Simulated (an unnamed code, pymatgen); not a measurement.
**Ca3PbS3O: calculated diffraction lines**

Space group Pmmm (no. 47), a = 3.8792 Å, b = 5.5088 Å, c = 7.9383 Å.

```csv
site,atom,x,y,z
1a,Pb,0,0,0
2t,Ca,1/2,1/2,0.7773
1c,Ca,0,0,1/2
2s,S,1/2,0,0.2591
1g,S,0,1/2,1/2
1e,O,0,1/2,0
```

The structure is made up (other elements in a known structure type) and was relaxed with DFT (PBEsol) in that symmetry; it need not be stable.

Give the powder pattern for Mo Kα (mean) X-rays, λ = 0.71073 Å, 2θ from 1° to 25° (lines of intensity 0.5 or more; isotropic B of 0.86 Å² (Pb), 1.6 Å² (Ca), 1.36 Å² (S) and 1.43 Å² (O)).

```tsv
2θ (°)	d (Å)	I	hkl
5.131	7.9383	64.3	001
7.397	5.5088	41.0	010
9.007	4.5258	42.1	011
10.273	3.9692	13.7	002
10.512	3.8792	12.1	100
11.704	3.4853	16.3	101
12.671	3.2203	32.5	012
12.866	3.1717	32.7	110
13.860	2.9453	46.7	111
14.719	2.7743	100.0	102
14.826	2.7544	50.2	020
15.436	2.6461	3.2	003
15.698	2.6022	10.9	021
16.492	2.4778	26.0	112
17.136	2.3852	18.4	013
18.070	2.2629	7.1	022
18.209	2.2458	6.5	120
18.712	2.1860	8.6	103
18.930	2.1610	10.3	121
20.145	2.0318	7.8	113
20.630	1.9846	16.9	004
20.950	1.9546	69.1	122
21.114	1.9396	17.2	200
21.466	1.9082	2.8	023
21.743	1.8842	4.6	201
21.944	1.8671	6.8	014
22.317	1.8363	2.7	030
22.401	1.8295	5.4	210
22.915	1.7890	4.2	031
22.996	1.7828	8.3	211
23.207	1.7668	4.2	104
23.533	1.7427	3.4	202
23.957	1.7123	8.4	123
24.389	1.6824	10.0	114
24.624	1.6666	5.4	032
24.700	1.6615	10.7	212
24.727	1.6597	5.5	130
```

The strongest lines are 102 at 14.72°, 122 at 20.95° and 001 at 5.13°. These are simulated lines (pymatgen; kinematic powder X-ray diffraction, neutral independent atoms without anomalous dispersion, Lorentz-polarisation factor of an unpolarised beam without monochromator).

Intensity goes as |F|² × multiplicity × Lorentz-polarisation factor, with F = Σ f exp(−B s²) × Σ exp 2πi(hx + ky + lz) over the elements, s = sin θ/λ (f in electrons):

| hkl | s (Å⁻¹) | Pb: f·T × phase sum | Ca: f·T × phase sum | S: f·T × phase sum | O: f·T × phase sum | abs F | m | LP | I |
| --- | --- | --- | --- | --- | --- | --- | --- | --- | --- |
| 102 | 0.180 | 69.22 × (1.00) | 14.10 × (2.88) | 11.16 × (2.99) | 5.69 × (1.00) | 148.9 | 4 | 118.9 | 100.0 |
| 021 | 0.192 | 68.01 × (1.00) | 13.68 × (-0.66) | 10.77 × (-1.11) | 5.46 × (1.00) | 52.5 | 4 | 104.3 | 10.9 |
| 012 | 0.155 | 71.72 × (1.00) | 15.00 × (2.88) | 12.02 × (-2.99) | 6.17 × (-1.00) | 72.9 | 4 | 161.3 | 32.5 |

For 102, |F| is 99 % of what all atoms in phase would give; for 021 it is 36 %.

Predict the lines for neutrons of λ = 1.1545 Å, 2° to 35° (lines of intensity 0.1 or more), with no thermal factor.

```csv
2θ (°),d (Å),I,hkl
8.340,7.9383,22.7,001
12.030,5.5088,0.4,010
16.725,3.9692,4.9,002
17.116,3.8792,4.0,100
19.067,3.4853,4.5,101
20.652,3.2203,7.1,012
20.973,3.1717,7.7,110
22.605,2.9453,2.2,111
24.019,2.7743,98.4,102
24.195,2.7544,50.0,020
25.201,2.6461,0.5,003
25.633,2.6022,5.0,021
26.944,2.4778,0.6,112
28.011,2.3852,2.9,013
29.558,2.2629,3.2,022
29.788,2.2458,2.8,120
30.623,2.1860,5.7,103
30.986,2.1610,3.6,121
33.010,2.0318,1.1,113
33.820,1.9846,23.4,004
34.354,1.9546,100.0,122
34.629,1.9396,25.4,200
```

The strongest lines are 122 at 34.35°, 102 at 24.02° and 020 at 24.20°. Calculated with pymatgen: kinematic powder neutron diffraction, constant wavelength, bound coherent scattering lengths of natural elements, Lorentz factor 1/(sin² θ cos θ), nuclear scattering alone.

Scattering powers: Pb Z = 82, b = 9.405 fm, Ca Z = 20, b = 4.7 fm, S Z = 16, b = 2.847 fm and O Z = 8, b = 5.803 fm.

Measured cost of the runs behind these results (Ca3PbS3O), all on 4 threads of Intel Xeon at 2.60GHz (Ice Lake), shared host:

| program | run | level | atoms | k-mesh | cutoff | wall time |
| --- | --- | --- | --- | --- | --- | --- |
| pymatgen | X-ray powder pattern | – | – | – | – | 1.2 s |
| pymatgen | neutron powder pattern | – | – | – | – | 1.3 s |
| unnamed code | cell relaxation | PBEsol | 8 | 7×5×4 | 420 eV | 26 s |

[Logs are printed without paths, hosts, clocks, repeated set-up lines and the standing remarks that a program may print on its own settings, such as how far it seeks lower states.]

[A formula made up here can match a known compound.]
